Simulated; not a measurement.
# Simulated STM of Zr2NF2 MXene, 2 layers, AB

Aim: Tersoff-Hamann images and vacuum spectra of Zr2NF2 MXene, 2 layers, AB.

Calculated with an electronic-structure code; plane-wave DFT, LDA, built-in PAW, in the first sound run; inputs show where later runs differ.

Most raw output is cut from this account.

### Step 1. The starting structure

The cell holds 10 atoms: 4 F, 4 Zr and 2 N. Cell: a = 3.217 Å, b = 3.217 Å, c = 55.168 Å, α = 90.0°, β = 90.0°, γ = 120.0°. Vacuum lies along c.

### Step 2. Relaxation

The starting cell is a guess, so the in-plane lattice and the atoms are relaxed first, with the slab cut off from its images along the normal.

File input.yaml:

```yaml
crystal:
  lattice:
    - [3.2175, 0.0, 0.0]
    - [-1.60875, 2.7864367367, 0.0]
    - [0.0, 0.0, 55.1681591148]
  atoms:
    - { symbol: F, position: [0.3333333333, 0.6666666667, 0.3906238734] }
    - { symbol: Zr, position: [0.6666666667, 0.3333333333, 0.4100644351], spin: 1.0 }
    - { symbol: "N", position: [0.0, 0.0, 0.4330766181] }
    - { symbol: Zr, position: [0.3333333333, 0.6666666667, 0.4560888012], spin: 1.0 }
    - { symbol: F, position: [0.6666666667, 0.3333333333, 0.4755293629] }
    - { symbol: F, position: [0.6666666667, 0.3333333333, 0.5244706371] }
    - { symbol: Zr, position: [0.0, 0.0, 0.5439111988], spin: -1.0 }
    - { symbol: "N", position: [0.3333333333, 0.6666666667, 0.5669233819] }
    - { symbol: Zr, position: [0.6666666667, 0.3333333333, 0.5899355649], spin: -1.0 }
    - { symbol: F, position: [0.0, 0.0, 0.6093761266] }
  periodic: [true, true, false]
magnetization:
  spin_polarized: true
kpoints:
  mp_grid: { grid: [10, 10, 1] }
hamiltonian:
  xc: lda
scf:
  occupations: { method: fermi_dirac, width: 0.05 }
  convergence: { dr2_threshold: 1.0e-09 }
relax:
  f_tol: 0.015
  max_steps: 90
  cell: {}
output:
  write_potential: true
  write_density: true
  volumetric_format: npy
```

On the command line:

```bash
$ dft run input.yaml --threads 4 --pin off --max-ram 6144MiB --backend cpu --events-out ev --progress --plain --runs-dir out
```

Wall time 3.9 min (4 threads of Arm Neoverse V2, shared host); peak memory 1.5 GiB.

Step by step:

| step | energy less that of the first step (eV) | largest force component (eV/Å) | volume (Å³) |
| --- | --- | --- | --- |
| 1 | 0.0000 | 4.5570 | 494.60 |
| 2 | -1.2133 | 2.4218 | 497.70 |
| 3 | -1.5683 | 0.4691 | 492.40 |
| 4 | -1.5940 | 0.1382 | 496.15 |
| 5 | -1.5956 | 0.0127 | 497.39 |
| 6 | -1.5959 | 0.0055 | 497.57 |
| 7 | -1.5960 | 0.0035 | 497.58 |
| 8* | -1.5993 | 0.0035 | 497.58 |
| 9 | -1.5991 | 0.0023 | 497.76 |
| 10* | -1.5993 | 0.0023 | 497.76 |

Relaxation steps marked * repeat the geometry before them on a plane-wave basis chosen anew for their cell, so energy and pressure can jump there.

Forces are held to the 6 operations that the run works with; a distortion that breaks them can't arise in this run.

| cell as run | before | after | change |
| --- | --- | --- | --- |
| a (Å) | 3.217 | 3.228 | +0.3 % |
| b (Å) | 3.217 | 3.228 | +0.3 % |

The atoms that moved most (Å, along periodic axes as changes of fractional coordinates times the final cell, across vacuum about the mean position):

| atom | dx | dy | dz | length |
| --- | --- | --- | --- | --- |
| Zr7 | 0.000 | 0.000 | 0.304 | 0.304 |
| Zr4 | 0.000 | 0.000 | -0.304 | 0.304 |
| F10 | 0.000 | 0.000 | 0.295 | 0.295 |
| F1 | 0.000 | 0.000 | -0.295 | 0.295 |
| N3 | 0.000 | 0.000 | -0.190 | 0.190 |
| N8 | 0.000 | 0.000 | 0.190 | 0.190 |
| F6 | 0.000 | 0.000 | 0.085 | 0.085 |
| F5 | 0.000 | 0.000 | -0.085 | 0.085 |

Numbers from this step:

```yaml
energy_at_zero_smearing: -20247.5819 eV
```

The lattice constant a goes from 3.217 to 3.228 Å.

### Step 3. Band densities for the images

This step: plane-wave DFT, LDA, built-in PAW; Tersoff-Hamann images.

In the Tersoff-Hamann model the current follows the density of the states between the Fermi level and the bias, at the tip's place. That density is a faint tail, so the mesh is dense, empty bands are added and converged tightly, and narrow windows give the spectrum.

The cell differs from the one that the last finished run ended in (c 55.168 → 29.659 Å).

File input.yaml:

```yaml
crystal:
  lattice:
    - [3.2277384792, 0.0, 0.0]
    - [-1.6138692396, 2.7953035198, 0.0]
    - [0.0, 0.0, 29.658622394]
  atoms:
    - { symbol: F, position: [0.3333333333, 0.6666666667, 0.2865945656] }
    - { symbol: Zr, position: [0.6666666667, 0.3333333333, 0.3301184066] }
    - { symbol: "N", position: [0.0, 0.0, 0.3691063032] }
    - { symbol: Zr, position: [0.3333333333, 0.6666666667, 0.4080812293] }
    - { symbol: F, position: [0.6666666667, 0.3333333333, 0.4516055758] }
    - { symbol: F, position: [0.6666666667, 0.3333333333, 0.5483944255] }
    - { symbol: Zr, position: [0.0, 0.0, 0.5919187722] }
    - { symbol: "N", position: [0.3333333333, 0.6666666667, 0.6308936929] }
    - { symbol: Zr, position: [0.6666666667, 0.3333333333, 0.6698815939] }
    - { symbol: F, position: [0.0, 0.0, 0.7134054344] }
kpoints:
  mp_grid: { grid: [24, 24, 1] }
hamiltonian:
  xc: lda
scf:
  occupations: { method: fermi_dirac, width: 0.05 }
  convergence: { dr2_threshold: 1.0e-09 }
  n_extra_bands: 18
efield:
  axis: 3
  dipole_correction: true
  ramp_position: 0.97
  ramp_width: 0.06
output:
  band_densities:
    - { e_range: [-1.2, 0] }
    - { e_range: [-2.0, 0] }
    - { e_range: [-2.8, 0] }
    - { e_range: [0, 1.2] }
    - { e_range: [0, 2.0] }
    - { e_range: [0, 2.8] }
    - { e_range: [-3.0, -2.8] }
    - { e_range: [-2.8, -2.6] }
    - { e_range: [-2.6, -2.4] }
    - { e_range: [-2.4, -2.2] }
    - { e_range: [-2.2, -2.0] }
    - { e_range: [-2.0, -1.8] }
    - { e_range: [-1.8, -1.6] }
    - { e_range: [-1.6, -1.4] }
    - { e_range: [-1.4, -1.2] }
    - { e_range: [-1.2, -1.0] }
    - { e_range: [-1.0, -0.8] }
    - { e_range: [-0.8, -0.6] }
    - { e_range: [-0.6, -0.4] }
    - { e_range: [-0.4, -0.2] }
    - { e_range: [-0.2, 0.0] }
    - { e_range: [0.0, 0.2] }
    - { e_range: [0.2, 0.4] }
    - { e_range: [0.4, 0.6] }
    - { e_range: [0.6, 0.8] }
    - { e_range: [0.8, 1.0] }
    - { e_range: [1.0, 1.2] }
    - { e_range: [1.2, 1.4] }
    - { e_range: [1.4, 1.6] }
    - { e_range: [1.6, 1.8] }
    - { e_range: [1.8, 2.0] }
    - { e_range: [2.0, 2.2] }
    - { e_range: [2.2, 2.4] }
    - { e_range: [2.4, 2.6] }
    - { e_range: [2.6, 2.8] }
    - { e_range: [2.8, 3.0] }
  band_residual_tolerance: 0.0001
  dos: { projected: true, e_range: [-5, 4] }
  write_potential: true
  write_density: true
  volumetric_format: npy
basis:
  ecutwfc: "600 eV"
```

Run time: 66 s. Hardware: 4 threads; peak memory 2.2 GiB.

This step gave:

- energy at zero smearing: -20247.5982 eV
- work function, upper face: 3.604 eV
- dipole along the normal: 2.94e-7 e·Å
- decay constant at -1.2 V: 1.289 Å⁻¹
- decay constant at -2 V: 1.316 Å⁻¹
- decay constant at -2.8 V: 1.348 Å⁻¹
- decay constant at +1.2 V: 0.8439 Å⁻¹
- decay constant at +2 V: 0.7743 Å⁻¹

Tip height over the top atom over a1 and a2. Constant current at the density 2.265e-05 e/Å^3, sample bias +1.2 V.

Ten even steps from '0' (2.40 Å) to '9' (2.62 Å):
```
999887654332222233456788999
998876543322112233456788999
988765443211111234456788999
887654432111111234456788888
776544321100011234456778888
765443211000011234456777777
654432110000011234456667766
543321100000011233455666665
433211000000011233445555554
332110000000011233445555544
322110000000112233444444443
221110000001112233344444333
221111111111122233344443332
222111111112222333333333332
222222222222223333333333332
333333333333333333333333333
333444443333333333333333333
444444444444333333333333344
555555555444443333333344444
666666665554443333333444555
777777766554443333334445566
788887766554443333344455667
888888776554433333344556778
999988776554333333345567788
999988766544333333445667889
999988765443322233445678899
999987765433222233456778999
```
Columns: a1 from 0 to 0.963; rows upwards: a2 from 0 to 0.963.

Tip height over the top atom over a1 and a2. Constant current at the density 1.663e-06 e/Å^3, sample bias +1.2 V.

Ten even steps from '_' (3.982 Å) to '@' (4.026 Å):
```
@@@@@@%%##**++====--::::::..::::::--====++**##%%@@@@@@
@@@@%%####**++==--::::........::::--==++**####%%@@@@@@
%%%%####**++==--::::..........::::--==++**####%%%%@@@@
%%####**++==--::::....____....::::--==++**####%%%%%%%%
##****++==--::::....______....::::--==++****##########
**++++==--::::..____________..::::--==++++****######**
++====--::::..______________..::::--====++************
====--::::..________________..::::--====++++++++++++++
----::::....______________....::::----====++++++++====
--::::....________________....::::----==============--
::::....__________________....::::------========------
::::....________________....::::::::--------------::::
::..........______..........::::::::------------::::::
::::....................::::::::::::::------::::::::::
::::::::::::::::::::::::::::::::::::::::::::::::::::::
::::::::::::::::::::::::::::::::::::::::::::::::::::::
------------------------::::::::::::::::::::::::::::--
--================----------::::::::::::::::::--------
====++++++++++========--------::::::::::::--------====
++++********++++++======------::::::::::------======++
****######******++++====------::::::::------====++++**
############****++++====----::::::::::----====++++****
%%%%%%%%%%####**++++====----::::::::----====++++**####
%%@@@@%%%%####**++++==----::::::::::----==++++**####%%
@@@@@@@@%%####**++====--::::::::::::--====++**####%%@@
@@@@@@@@%%##****++==----::::::::::----==++****##%%@@@@
@@@@@@%%%%##**++==----::::::::::::----==++**##%%%%@@@@
```
Columns: a1 from 0 to 0.963; rows upwards: a2 from 0 to 0.963.

Tip height over the top atom over a1 and a2. Constant current at the density 5.240e-08 e/Å^3, sample bias -1.2 V.

Ten even steps from '_' (3.84 Å) to '@' (4.11 Å):
```
@@@@@@@@%%%%##**++++====------====++++**##%%%%@@@@@@@@
@@@@@@%%%%##**++++==------------==++++**##%%%%@@@@@@@@
@@@@%%%%##**++++==----::::::----==++++**##%%%%@@@@@@@@
@@%%%%##****++==--::::::::::::--==++****##%%%%@@@@@@@@
%%%%##****++==--::..........::--==++****##%%%%%%%%%%%%
####**++++==--::....____....::--==++++**####%%%%%%%%%%
##**++++==--::....______....::--==++++**####%%%%%%%%##
**++++==--::....________....::--==++++**##############
++++==--::....__________....::--==++++****########****
++==----::..____________..::----==++++******##******++
====--::::..__________..::::--====++++************++++
==----::::............::::----==++++++**********++++++
==----::::..........::::----====++++++********++++++==
==------::::::::::::------====++++++++******++++++++==
====------------------======++++++++++****++++++++++==
========================++++++++++++******++++++++++++
++++++++++++++++++++++++++++++++++++****++++++++++++++
++++++++****++++++++++++++++++++**********++++++++++++
******************************************************
##################****************++****************##
##%%%%%%%%%%########**********++++++++**********######
%%%%%%%%%%%%%%%%######******++++++++++******######%%%%
@@@@@@@@@@%%%%%%####******++++++++++++******####%%%%%%
@@@@@@@@@@%%%%%%####****++++++++++++++****####%%%%%%@@
@@@@@@@@@@%%%%%%##****++++++++++++++++****##%%%%%%@@@@
@@@@@@@@@@%%%%####**++++++======++++++**####%%%%@@@@@@
@@@@@@@@@@%%####**++++============++++**####%%@@@@@@@@
```
Columns: a1 from 0 to 0.963; rows upwards: a2 from 0 to 0.963.

Tip height over the top atom over a1 and a2. Constant current at the density 9.268e-08 e/Å^3, sample bias -2 V.

Ten even steps from '0' (3.90 Å) to '9' (4.10 Å):
```
999887655432222234556788999
999877654322222234567789999
988776543221112234567788999
887765432211112234567788898
877654322110112234567788888
766543221000012234566777877
655432210000012234556777777
554322100000012234556666666
443221000000012234455666655
432211000000112234455555554
322110000000112233444554443
222111000011122233444444433
222111111111222333334433333
222222222222222333333333332
222222222222233333333333333
333333333333333333333333333
444444444443333333333333333
455555555444433333333333444
556666655554433333333334455
667777666554443333333444556
777777776655443333334455667
888888776655433333334556677
889888776654433333344566778
999988876654433333445667888
999998776554333333455677899
999988776543332333456778899
999988765443222234456788999
```
Columns: a1 from 0 to 0.963; rows upwards: a2 from 0 to 0.963.

Density over a1 and a2. Constant height 4 Å over the top atom, sample bias +1.2 V.

Ten even steps from '_' (1.61 × 1e-6 e/Å³) to '@' (1.74 × 1e-6 e/Å³):
```
@@@@@@%%##**++==----::::......::::----==++**##%%@@@@@@
@@@@%%##**++====--::::........::::--====++**##%%@@@@@@
%%%%##****++==--::..............::--==++****##%%%%@@@@
%%##****++==--::......____......::--==++****##%%%%%%%%
##**++++==--::....__________....::--==++++**##########
**++====--::....____________....::--====++****######**
++====--::....______________....::--====++++********++
==----::....________________....::----==++++++++++++++
----::....__________________....::----======++++======
--::::....________________....::::------==========----
::::....__________________....::::::----------------::
::......________________......::::::--------------::::
..........__________..........::::::::--------::::::::
............................::::::::::::--::::::::::::
::::::..............::::::::::::::::::::::::::::::::::
::::::::::::::::::::::::::::::::::::::::::::::::::::::
----------------------::::::::::::::::::::::::::::::::
----============----------::::::::::::::::::::::------
======++++++========--------::::::::::::::::--------==
++++++****++++++++====--------::::::::::--------====++
**************++++====------::::::::::::------====++++
############****++++==------::::::::::------==++++****
%%%%%%%%%%####**++++==----::::::::::::----==++++**####
%%@@@@%%%%####**++====----::::::::::----====++**####%%
@@@@@@@@%%####**++==----::::::::::::----==++**####%%@@
@@@@@@@@%%##**++++==--::::::::::::::--==++++**##%%@@@@
@@@@@@%%%%##**++==----::::....::::----==++**##%%%%@@@@
```
Columns: a1 from 0 to 0.963; rows upwards: a2 from 0 to 0.963.

The local density of states 4 A over the top atom by energy, zero at the Fermi level; values in e/(Å³ eV):

| energy (eV) | mean over the cell | over F (atom 10) | over Zr (atom 9) | over N (atom 8) |
| --- | --- | --- | --- | --- |
| -2.90 | 9.1e-9 | 1.3e-8 | 4.5e-9 | 1.1e-8 |
| -2.50 | 1.8e-8 | 2.4e-8 | 1.1e-8 | 1.9e-8 |
| -2.10 | 3.6e-8 | 4.7e-8 | 2.8e-8 | 3.4e-8 |
| -1.70 | 4.8e-8 | 6.5e-8 | 3.8e-8 | 4.3e-8 |
| -1.30 | 1.5e-8 | 1.8e-8 | 1.4e-8 | 1.3e-8 |
| -0.90 | 1.1e-8 | 7.3e-9 | 1.7e-8 | 8.8e-9 |
| -0.50 | 5.1e-8 | 5.9e-8 | 5.7e-8 | 3.8e-8 |
| -0.10 | 9.8e-8 | 1.4e-7 | 9.1e-8 | 6.9e-8 |
| 0.10 | 2.4e-7 | 2.4e-7 | 2.5e-7 | 2.3e-7 |
| 0.50 | 2.0e-7 | 2.8e-7 | 1.9e-7 | 1.5e-7 |
| 0.90 | 4.7e-7 | 5.3e-7 | 4.4e-7 | 4.4e-7 |
| 1.30 | 6.3e-5 | 6.3e-5 | 6.3e-5 | 6.3e-5 |
| 1.70 | 2.7e-4 | 2.7e-4 | 2.7e-4 | 2.7e-4 |
| 2.10 | 1.3e-4 | 1.3e-4 | 1.3e-4 | 1.3e-4 |
| 2.50 | 2.3e-4 | 2.3e-4 | 2.3e-4 | 2.3e-4 |
| 2.90 | 3.8e-4 | 3.8e-4 | 3.8e-4 | 3.8e-4 |

States from 0 to 2 eV. Table of planar mean of the window's density by height over the top atom:

| height over the top atom (Å) | planar mean of the window's density (e/Å³) |
| --- | --- |
| 1.50 | 0.00451 |
| 1.75 | 0.00330 |
| 2.00 | 0.00237 |
| 2.25 | 0.00168 |
| 2.50 | 0.00117 |
| 2.75 | 8.1e-4 |
| 3.00 | 5.5e-4 |
| 3.25 | 3.8e-4 |
| 3.50 | 2.6e-4 |
| 3.75 | 1.7e-4 |
| 4.00 | 1.2e-4 |
| 4.25 | 8.0e-5 |
| 4.50 | 5.4e-5 |
| 4.75 | 3.7e-5 |
| 5.00 | 2.5e-5 |
| 5.25 | 1.7e-5 |
| 5.50 | 1.2e-5 |
| 5.75 | 7.9e-6 |
| 6.00 | 5.4e-6 |
| 6.25 | 3.7e-6 |
| 6.50 | 2.5e-6 |
| 6.75 | 1.7e-6 |
| 7.00 | 1.2e-6 |

(Continued in part 2 of 2.)

[Logs are printed without paths, hosts, clocks, repeated set-up lines and the standing remarks that a program may print on its own settings, such as how far it seeks lower states.]

[Hosts, paths, dates, database ids (printed as entryN), source tags and the programs' standing remarks are cut or masked in the printed files.]
